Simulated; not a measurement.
# Band gap of PtS2 (1T monolayer) from density functionals to GW

Aim: the gap of PtS2 (1T monolayer) at several levels of theory on one structure, with the time that each takes.

Main program and level: unnamed code; density functionals, hybrids and G0W0, plane waves, PAW.

### Step 1. Set-up

The cell holds 3 atoms: 1 Pt and 2 S. Its edges and angles: a = 3.541 Å, b = 3.541 Å, c = 28.200 Å, α = 90.0°, β = 90.0°, γ = 120.0°. Vacuum lies along c.

Structure file:

```cif
data_structure
_symmetry_space_group_name_H-M 'P 1'
_symmetry_Int_Tables_number 1
_cell_length_a 3.5414
_cell_length_b 3.5414
_cell_length_c 28.2000
_cell_angle_alpha 90.000
_cell_angle_beta 90.000
_cell_angle_gamma 120.000
_cell_volume 306.29
loop_
_atom_site_label
_atom_site_type_symbol
_atom_site_fract_x
_atom_site_fract_y
_atom_site_fract_z
_atom_site_occupancy
Pt1 Pt 0.00000 0.00000 0.50000 1
S2 S 0.33333 0.66667 0.54404 1
S3 S 0.66667 0.33333 0.45596 1
```

The structure was relaxed with PBE-D3(BJ). The runs that relaxed it are not among those shown. Spin-orbit coupling is left out unless a step names it. The default PAW set here is soft_2. Its files were made with PBE. The Coulomb interaction is cut off across the vacuum.

### Step 2. PBE on the 6×6×1 mesh

Levels along a band path and on the mesh show where this functional puts the band edges.

This step: DFT, PBE, plane waves, PAW.

Contents of input.yaml:

```yaml
crystal:
  lattice:
    - [3.5414133322, 0.0, 0.0]
    - [-1.7707066661, 3.066953911, 0.0]
    - [0.0, 0.0, 28.2]
  atoms:
    - { symbol: Pt, position: [0.0, 0.0, 0.5] }
    - { symbol: S, position: [0.3333333333, 0.6666666667, 0.5440360165] }
    - { symbol: S, position: [0.6666666667, 0.3333333333, 0.4559639835] }
  periodic: [true, true, false]
kpoints:
  mp_grid: { grid: [6, 6, 1] }
  band_path:
    path:
      - [0, 0, 0]
      - [0.5, 0, 0]
      - [0.3333333333333, 0.3333333333333, 0]
      - [0, 0, 0]
    npoints: 10
hamiltonian:
  xc: pbe
scf:
  occupations: { method: fermi_dirac, width: 0.02 }
  n_extra_bands: 5
output:
  eigenvalues: true
  write_density: true
  write_potential: true
  elf: true
  volumetric_format: npy
```

Launch:

```bash
$ dft run input.yaml --threads 4 --pin off --max-ram 17510MiB --backend cpu --events-out ev --progress --plain --runs-dir out
```

Numbers of over 12 decimals in the logs are rounded to 6 here.

The program printed:

```text
scf.n_extra_bands = 5 over 15 filled bands (N_el = 30.0): the run solves 20 bands
Engine: dft, aarch64-unknown-linux-gnu
Pseudopotentials: kind: paw
Pseudopotential: Pt, paw, valence charge 18, recommended cutoff 420 eV (normal), Pt.paw
Pseudopotential: S, paw, valence charge 6, recommended cutoff 420 eV (normal), S.paw
Functional definition: PBE
  parameter kappa = 0.804
  parameter beta = 0.066725
  exchange = pbe_x(kappa = kappa, mu = beta*pi^2/3)
  correlation = pbe_c(beta = beta)
Crystal: 3 atoms, lattice volume = 306.290 Å³
Basis set: ecut = 420 eV, 5945 PW (Γ)
Bands: 20, of which v1, the nominal top of the filled ones, is band 15 counted from 1 (14 counted from 0)
Symmetry: 12 space group operations
Space group: P-3m1 (ITA 164), of the structure as read, at distance tolerance 6.7e-5 Å
k-points: 7 of 36
Non-local potential: Pt, projectors of the file, l = 0: 3, l = 1: 2, l = 2: 2, l = 3: 1
Non-local potential: S, projectors of the file, l = 0: 2, l = 1: 2, l = 2: 2
PAW form: soft (Blöchl's): semilocal exchange-correlation on the pseudo side does not see the compensation charge
PAW one-centre angular grid: Pt, 590 points (default); XC on 64 Gauss nodes
PAW one-centre angular grid: S, 110 points (default); XC on 64 Gauss nodes
Initial density: superposition of atomic densities (neutral atoms: chi_scale 0, normalization atom), corrected by the library's trained network
Initial wavefunctions: pseudopotential atomic-orbital guess
Functional: x = pbe(κ = 0.804, μ = 0.219515), c = pbe(β = 0.066725)
SCF iter   1: F=—  HF=-14328.245941 eV  |F-HF|=—  |Δ(HF+E_count)|=         —  Δρ=1.20e-3  dr2=3.50e-3  ethr=1.77e-3  ⟨swp⟩=14.9  Hψ=1332  notcnv=0
preconditioner: auto → none  [insulator: Δε(μ)=2.086 eV  Ē_g=9.986 eV  σ=0.020 eV  W_gap=1.00  n_scr=16 (ndim 8)  ℏωp=10.0 eV  f_vac=0.779  D(μ)=0.00/eV (n_scr^D=0)  ε∞_Penn≈2.0]
SCF iter   2: F=—  HF=-14328.246205 eV  |F-HF|=—  |Δ(HF+E_count)|=   2.64e-4  Δρ=7.59e-4  dr2=1.96e-3  ethr=1.17e-5  ⟨swp⟩=4.6  Hψ=454  notcnv=0  defer=7
SCF iter   3: F=—  HF=-14328.246298 eV  |F-HF|=—  |Δ(HF+E_count)|=   9.31e-5  Δρ=4.91e-4  dr2=1.14e-3  ethr=6.53e-6  ⟨swp⟩=3.1  Hψ=290  notcnv=0  defer=7
SCF iter   4: F=—  HF=-14328.246259 eV  |F-HF|=—  |Δ(HF+E_count)|=   3.99e-5  Δρ=1.51e-4  dr2=3.27e-5  ethr=3.79e-6  ⟨swp⟩=2.9  Hψ=209  notcnv=0  defer=7
SCF iter   5: F=—  HF=-14328.246433 eV  |F-HF|=—  |Δ(HF+E_count)|=   1.75e-4  Δρ=3.80e-5  dr2=1.35e-6  ethr=1.09e-7  ⟨swp⟩=3.6  Hψ=327  notcnv=0  defer=7
SCF iter   6: F=—  HF=-14328.246439 eV  |F-HF|=—  |Δ(HF+E_count)|=   5.30e-6  Δρ=1.10e-5  dr2=3.59e-7  ethr=4.51e-9  ⟨swp⟩=3.1  Hψ=302  notcnv=0  defer=7
SCF iter   7: F=-14328.246439 eV  HF=-14328.246439 eV  |F-HF|=3.55e-8  |Δ(HF+E_count)|=   3.03e-8  Δρ=3.48e-6  dr2=4.23e-8  ethr=3.33e-10  ⟨swp⟩=12.7  Hψ=570  notcnv=0
SCF 1 converged in 7 iterations: F = -14328.246439 eV  dr2 = 4.23e-8
[...]
NSCF: frozen V_eff on 31 k-points
WARN: The output density's exchange-correlation potential varies sharply where the density is thin. Do not read a vacuum level from v_tot or v_xc, or from such a field of the output density. On a cell that repeats whose density bears no net charge and no dipole along the vacuum's axis use v_es (v_loc + v_h of the components); under efield.dipole_correction with no amplitude use v_es + v_field, which holds any externa [...]
SCF converged after 7 iterations
Free energy (F): -14328.246439 eV
Harris-Foulkes:  -14328.246439 eV  (|F-HF|=3.55e-8)
Internal energy: -14328.246439 eV  (E = F + TS)
E sigma→0 (E₀):  -14328.246439 eV
Fermi energy:    -5.318832 eV
--- Per-component energies (eV) ---
  E_band       = -807.758741
  E_kinetic    = 849.620008
  E_local      = -47256.722164  (includes V_loc(G=0)·N_el)
  E_nonlocal   = 255.114197
  E_hartree    = 23059.524190
  E_xc         = -455.602127
  E_vxc        = -477.173239  (∫ρ·V_xc dr)
  E_paw        = -10653.850784  (= ΣΔE_a)
  E_vpaw       = -297.628611  (= ΣTr[D̂ρ^β])
  E_aug_tail   = 0.000193  (compensation charges beyond the density's cutoff)
  E_ewald      = 19873.670048
  E_smearing   = -0.000000  (= −TS)
  E_closure    = -0.000000  (closes the sum)
  Σ components = -14328.246439   (vs F -14328.246439, Δ=0.00e0)
--- Band table (eV; the first three rows and the last of 7) ---
  k-point 0: bands = [... 11 lower, -7.1732, -7.0611, -6.5935, -6.5935, -3.1058, -3.1058, -0.9144 (-0.9148°), -0.5601, ... 1 higher]
  k-point 1: bands = [... 11 lower, -8.0824, -6.6567, -6.5251, -6.3704, -4.2806, -3.4435, -0.2274 (-0.2288°), -0.0362, ... 1 higher]
  k-point 2: bands = [... 11 lower, -8.4692, -7.5315, -7.1655, -6.7920, -4.1520, -3.4839, -0.6156, 1.0071, ... 1 higher]
  k-point 6: bands = [... 11 lower, -8.8153, -8.6512, -7.0475, -7.0475, -4.1747, -4.1747, 0.5244, 2.6053, ... 1 higher]
  ° read free of the cell's end (the report's vacuum.weakly_bound_levels)
```

Wall time 2.8 s (4 threads of Arm Neoverse V1, shared host); peak memory 0.52 GiB.

In the SCF lines HF is the Harris–Foulkes energy and dr2 the Hartree energy of the density residual, in eV; the loop may stop once dr2 is under the threshold and the program's other checks hold. Hψ counts applications of the Hamiltonian.

Numbers from this step:

```yaml
filled_bands: 15
gap: 1.820 eV
valence_top_at: k = (0.150, 0.000, 0.000)
conduction_bottom_at: k = (0.250, 0.000, 0.000)
least_direct_gap: 1.941 eV
cell_height: 28.20 Å
thickness_between_outer_atoms: 2.484 Å
ionisation_potential_top_face: 6.361 eV
electron_affinity_top_face: 4.541 eV
```

Over mesh and path the gap is 1.820 eV, from k = (0.150, 0.000, 0.000) to k = (0.250, 0.000, 0.000). The least direct gap found is 1.941 eV, at k = (0.200, 0.000, 0.000). On the 6×6×1 mesh alone the same run gives 2.082 eV, so that mesh misses an edge of PBE: 2.082 − 1.820 = +0.262 eV. The program's warnings for this run: xc potential rough in thin density.

### Step 3. PBE+SOC on the 6×6×1 mesh

This run has two-component orbitals with spin-orbit coupling.

This step: DFT, PBE with spin-orbit coupling, plane waves, PAW.

input.yaml, the sections that differ from step 2:

```yaml
kpoints:
  mp_grid: { grid: [6, 6, 1] }
  band_path:
    path:
      - [0.0, 0.0, 0.0]
      - [0.5, 0.0, 0.0]
      - [0.3333333333, 0.3333333333, 0.0]
      - [0.15, 0.0, 0.0]
      - [0.25, 0.0, 0.0]
      - [0.2, 0.0, 0.0]
    npoints: 1
scf:
  occupations: { method: fixed }
  n_extra_bands: 10
magnetization:
  noncollinear: true
  spin_orbit: true
# crystal, hamiltonian, output: as in step 2
```

The program printed:

```text
[...]
non-collinear run that drives no moment, with spin-orbit: no starting moment large enough to seed its density (crystal.atoms[].spin), no starting occupations that ask for one, no magnetisation constraint and no magnetic field, so the semilocal B_xc is pinned to zero
Crystal: 3 atoms, lattice volume = 306.290 Å³
Basis set: ecut = 420 eV, 5945 PW (Γ)
Bands: 40, of which v1, the nominal top of the filled ones, is band 30 counted from 1 (29 counted from 0)
Symmetry: 12 space group operations + 12 with time reversal
[...]
k-points: 7 of 36
Projection manifold: j_resolved (fully-relativistic pseudo-atomic orbitals)
[...]
SCF iter   1: F=—  HF=-14364.256775 eV  |F-HF|=—  |Δ(HF+E_count)|=         —  Δρ=4.48e-2  dr2=7.23e0  dr2_m=0.00e0 (ungated)  ethr=3.10e-3  |M|=0.00e0 ∫|m|=0.00e0 μB  |m|>n=0.0e0 m-floor=0.0e0 τ_xc=0.0e0  β_m=0.30  ⟨swp⟩=7.1  Hψ=742  notcnv=0  defer=42
[...]
Magnetization: |M| = 0.0000 μB,  M = (+0.0000, +0.0000, +0.0000) μB
Absolute magnetization: 0.0000 μB (∫|m|)
  site 0: m = (+0.0000, +0.0000, +0.0000) μB, |m| = 0.0000 μB  (R = 0.99 Å)
  site 1: m = (+0.0000, +0.0000, +0.0000) μB, |m| = 0.0000 μB  (R = 0.99 Å)
  site 2: m = (+0.0000, +0.0000, +0.0000) μB, |m| = 0.0000 μB  (R = 0.99 Å)
Free energy (F): -14362.899735 eV
[...]
Internal energy: -14362.899735 eV  (E = F + TS)
E sigma→0 (E₀):  -14362.899735 eV
Fermi energy:    -6.290157 eV
[...]
--- Band table (eV; the first three rows and the last of 7) ---
  k-point 0: bands = [... 26 lower, -6.7215, -6.7215, -6.5085, -6.5085, -3.2293, -3.2293, -2.9747, -2.9747, ... 6 higher]
  k-point 1: bands = [... 26 lower, -6.5746, -6.5746, -6.2902, -6.2902, -4.2699, -4.2699, -3.4267, -3.4267, ... 6 higher]
  k-point 2: bands = [... 26 lower, -7.1596, -7.1596, -6.6982, -6.6982, -4.1308, -4.1308, -3.4676, -3.4676, ... 6 higher]
  k-point 6: bands = [... 26 lower, -7.1375, -7.1375, -6.9400, -6.9400, -4.1938, -4.1938, -4.1024, -4.1024, ... 6 higher]
  ° read free of the cell's end (the report's vacuum.weakly_bound_levels)
[key lines of the parts left out:]
SCF converged after 9 iterations
```

Elapsed: 9.9 s, on 4 threads; peak memory 1.1 GiB.

This step gave:

```
gap                             : 1.781 eV
valence top at                  : k = (0.150, 0.000, 0.000)
conduction bottom at            : k = (0.250, 0.000, 0.000)
least direct gap                : 1.861 eV
cell height                     : 28.20 Å
thickness between outer atoms   : 2.484 Å
ionisation potential (top face) : 6.290 eV
electron affinity (top face)    : 4.509 eV
```

Over mesh and listed points the gap is 1.781 eV, from k = (0.150, 0.000, 0.000) to k = (0.250, 0.000, 0.000). The least direct gap found is 1.861 eV, at k = (0.200, 0.000, 0.000). On the 6×6×1 mesh alone the same run gives 2.020 eV, so that mesh misses an edge of PBE+SOC: 2.020 − 1.781 = +0.239 eV. PBE+SOC against PBE: 1.781 − 1.820 = −0.039 eV, with the same mesh, set of files (read in its fully relativistic form for the spin-orbit run) and cutoff, and both edges at the same k points. The spin-orbit run sees mesh and listed points alone, so its gap is an upper bound: the coupling can move an edge off these points, and the change over the zone, its sign included where it is small, is not known. The program's warnings for this run: xc potential rough in thin density.

### Step 4. HSE06 on the 6×6×1 mesh

HSE06 mixes in a quarter of exact exchange at short range.

This step: DFT, HSE06, plane waves, PAW.

input.yaml, as its differences from that of step 3:

```diff
@@ -22,14 +22,7 @@
 hamiltonian:
-  xc: pbe
+  xc: hse06
 scf:
   occupations: { method: fixed }
-  n_extra_bands: 10
-magnetization:
-  noncollinear: true
-  spin_orbit: true
+  n_extra_bands: 5
 output:
   eigenvalues: true
-  write_density: true
-  write_potential: true
-  elf: true
-  volumetric_format: npy
```

The program printed:

```text
[...]
davidson cushion auto → on  (no smearing: the cushion is to keep the highest requested band from converging to the state above it; pin scf.eigensolver.cushion to override)
Crystal: 3 atoms, lattice volume = 306.290 Å³
Basis set: ecut = 420 eV, 5945 PW (Γ)
Bands: 20, of which v1, the nominal top of the filled ones, is band 15 counted from 1 (14 counted from 0)
[... 1 set-up line left out ...]
[...]
k-points: 7 of 36
[...]
k-point 0: bands = [... 11 lower, -8.1840, -7.6490, -7.1361, -7.1361, -2.8415, -2.8415, -0.6740, -0.3714, ... 1 higher]
  k-point 1: bands = [... 11 lower, -9.0617, -7.2396, -7.1661, -7.1649, -4.1119, -3.1758, -0.0531, 0.0992, ... 1 higher]
  k-point 2: bands = [... 11 lower, -9.5434, -8.3824, -7.9736, -7.5726, -3.9509, -3.2018, -0.1716, 1.3198, ... 1 higher]
  k-point 6: bands = [... 11 lower, -10.2185, -9.4158, -8.0573, -8.0573, -3.9339, -3.9339, 1.1700, 3.0759, ... 1 higher]
  the weakly bound empty levels are not read free of the cell's end (exact_exchange)
[key lines of the parts left out:]
Free energy (F): -14331.531968 eV
Fermi energy:    -7.048388 eV
```

The job ended after 66 s (4 threads; peak memory 3.7 GiB).

This step gave:

```
gap                             : 2.676 eV
valence top at                  : k = (0.167, 0.167, 0.000)
conduction bottom at            : k = (0.250, 0.000, 0.000)
least direct gap                : 2.857 eV
ionisation potential (top face) : 7.048 eV
electron affinity (top face)    : 4.372 eV
exact-exchange fraction         : 0.25
```

Over mesh and listed points the gap is 2.676 eV, from k = (0.167, 0.167, 0.000) to k = (0.250, 0.000, 0.000). The least direct gap found is 2.857 eV, at k = (0.250, 0.000, 0.000). On the 6×6×1 mesh alone the same run gives 2.937 eV, so that mesh misses an edge of HSE06: 2.937 − 2.676 = +0.261 eV. HSE06 against PBE: 2.676 − 1.820 = +0.856 eV. Mesh, set of files and cutoff are the same, but the valence top lies at another k point, so this need not be the shift of one pair of states.

### Step 5. G0W0@PBE, 6×6×1 mesh, 283 empty bands, screening to 55 eV

G0W0 replaces the xc potential by a self-energy built once from the orbitals of the start. Levels are corrected in the window of bands that the input names, at points of the mesh.

This step: G0W0 on PBE, plane waves, PAW.

Contents of input.yaml:

```yaml
crystal:
  lattice:
    - [3.5414133322, 0.0, 0.0]
    - [-1.7707066661, 3.066953911, 0.0]
    - [0.0, 0.0, 28.2]
  atoms:
    - { symbol: Pt, position: [0.0, 0.0, 0.5] }
    - { symbol: S, position: [0.3333333333, 0.6666666667, 0.5440360165] }
    - { symbol: S, position: [0.6666666667, 0.3333333333, 0.4559639835] }
  periodic: [true, true, false]
kpoints:
  mp_grid: { grid: [6, 6, 1] }
hamiltonian:
  xc: pbe
scf:
  occupations: { method: fixed }
  convergence: { dr2_threshold: 1.0e-10 }
gw:
  n_empty_bands: 283
  ecut_chi: 55.0
  qp_bands: [v2, c2]
  qp_kpoints: band_edges
  screening: { model: contour_deformation }
```

The program printed:

```text
[...]
Crystal: 3 atoms, lattice volume = 306.290 Å³
Basis set: ecut = 420 eV, 5945 PW (Γ)
Bands: 19, of which v1, the nominal top of the filled ones, is band 15 counted from 1 (14 counted from 0)
[... 1 set-up line left out ...]
[...]
k-points: 7 of 36
[...]
1    17     -3.4435   -16.3765    -3.0699   -20.3299  0.7074    -2.5188    -2.5600  root
[...]
6    14     -7.0474   -25.6555     3.6213   -21.7795  0.7058    -7.3045    -7.3021  root
     6    15     -7.0474   -25.6555     3.6213   -21.7795  0.7058    -7.3045    -7.3021  root
     6    16     -4.1747   -16.2263    -2.9963   -20.0620  0.7223    -3.3081    -3.3353  root
     6    17     -4.1747   -16.2263    -2.9963   -20.0620  0.7223    -3.3081    -3.3353  root
[key lines of the parts left out:]
SCF converged after 8 iterations
Free energy (F): -14328.246439 eV
Fermi energy:    -6.362947 eV
```

Elapsed: 56 s, on 4 threads; peak memory 1.6 GiB.

This step gave:

- bands summed: 298
- plane waves in the screening matrix: 287
- G0W0 gap over the corrected points: 3.106 eV
- k of the valence top: 0.1667, 0.1667, 0
- k of the conduction bottom: 0, 0.1667, 0
- starting gap on the mesh: 2.082 eV
- Z at the valence top: 0.7166
- Z at the conduction bottom: 0.7309
- least direct G0W0 gap over the corrected points: 3.121 eV

Over 6 of 7 irreducible mesh points the G0W0 gap is 3.106 eV, from k = (0.167, 0.167, 0.000) to k = (0.000, 0.167, 0.000). The PBE gap of this run on the mesh is 2.082 eV. The two states that bound the G0W0 gap lie that far apart at the start, so the correction of the gap is 3.106 − 2.082 = +1.024 eV.

### Step 6. Gap and time by level

Each gap is the least one over the points named; times are wall times on shared hosts, not benchmarks. A G0W0 time includes the run's own self-consistent start. Runs with listed points see these and the mesh alone, so an edge that moves elsewhere is missed. Rows marked * are further runs, not shown as steps, whose inputs differ from the G0W0 step on the same start in the columns given; solver thresholds can differ too.

```csv
level,mesh,"files, cutoff","bands summed, screening",points,gap (eV),valence top,conduction bottom,least direct gap (eV),time
PBE,6×6×1,"soft_2 PAW, 420 eV",-,mesh and path,1.820,"(0.150, 0.000, 0.000)","(0.250, 0.000, 0.000)",1.941,2.8 s
PBE+SOC,6×6×1,"soft_2 PAW, 420 eV",-,mesh and listed points,1.781,"(0.150, 0.000, 0.000)","(0.250, 0.000, 0.000)",1.861,9.9 s
HSE06,6×6×1,"soft_2 PAW, 420 eV",-,mesh and listed points,2.676,"(0.167, 0.167, 0.000)","(0.250, 0.000, 0.000)",2.857,66 s
G0W0@PBE*,6×6×1,"soft_2 PAW, 420 eV","129, 30 eV",6 of 7 irreducible mesh points,3.087,"(0.167, 0.167, 0.000)","(0.000, 0.167, 0.000)",3.123,15 s
G0W0@PBE,6×6×1,"soft_2 PAW, 420 eV","298, 55 eV",6 of 7 irreducible mesh points,3.106,"(0.167, 0.167, 0.000)","(0.000, 0.167, 0.000)",3.121,56 s
```

### Step 7. Outcome

```
PBE, over mesh and path                                          : 1.820 eV
PBE+SOC, over mesh and listed points                             : 1.781 eV
HSE06, over mesh and listed points                               : 2.676 eV
G0W0@PBE (298 bands, 6×6×1), over 6 of 7 irreducible mesh points : 3.106 eV
known limits                                                     : finite bands, screening cutoff and k mesh; no spin-orbit coupling in G0W0; no spin polarisation; screening cutoff under 40 eV in some runs
```

In words: The rows run from 1.781 eV (PBE+SOC) to 3.106 eV (G0W0@PBE (298 bands, 6×6×1)). They differ in bands and screening cutoff of G0W0 and the points over which the gap was sought as well as in level, so only pairs that share these are like for like. PBE+SOC against PBE: 1.781 − 1.820 = −0.039 eV, with the same mesh, set of files (read in its fully relativistic form for the spin-orbit run) and cutoff, and both edges at the same k points. The spin-orbit run sees mesh and listed points alone, so its gap is an upper bound: the coupling can move an edge off these points, and the change over the zone, its sign included where it is small, is not known. G0W0@PBE (298 bands, 6×6×1) moves the gap of its own start on the mesh by 3.106 − 2.082 = +1.024 eV, between the same two levels. Over mesh and path, PBE puts the valence top at k = (0.150, 0.000, 0.000) and conduction bottom at k = (0.250, 0.000, 0.000), where no G0W0 correction was computed. The G0W0 gap over the whole zone is therefore not known from this run; at its settings it can only be equal to or under the 3.106 eV found, and no correction is carried over from another point. For the start itself the gap is 1.820 eV over mesh and path and 2.082 eV on the mesh of the G0W0 run. What spin-orbit coupling does to the G0W0 levels was not computed, so no sum with the G0W0 gap is formed. For G0W0@PBE: from 129 bands and 30 eV to 298 bands and 55 eV the gap moves by 3.106 − 3.087 = +0.019 eV; bands and screening cutoff rise together, so their parts are not told apart. Two runs can't test a law of convergence, so the limit is not known. The G0W0 runs are scalar-relativistic. The runs have no spin polarisation, and the cell holds Pt; whether a magnetic state lies lower is not shown here. Where d states form a band edge, one-shot GW is known to depend on its start; the orbital character of the edges was not analysed here. No pair of G0W0 runs that differ in the mesh alone is shown (6×6×1 is a supercell whose nearest images lie 21 Å apart), so the error from the mesh is not known here. G0W0 is shown with one set of atomic data (soft_2 PAW), so the error from the files is not known here. A screening cutoff under 40 eV is crude: G0W0@PBE with 129 bands at 30 eV.

[Paths, hosts, dates, memory and timing lines, banners, echoed tables and standing remarks are left out of the program output.]

[Logs are printed without paths, hosts, clocks, repeated set-up lines and the standing remarks that a program may print on its own settings, such as how far it seeks lower states.]

[Runs of the session that timed out or met a known fault of the program may be left out.]

[Cells called generated may have been cut or substituted from an entry of the Crystallography Open Database or the Materials Project.]

[Hosts, paths, dates, database ids (printed as entryN), source tags and the programs' standing remarks are cut or masked in the printed files.]
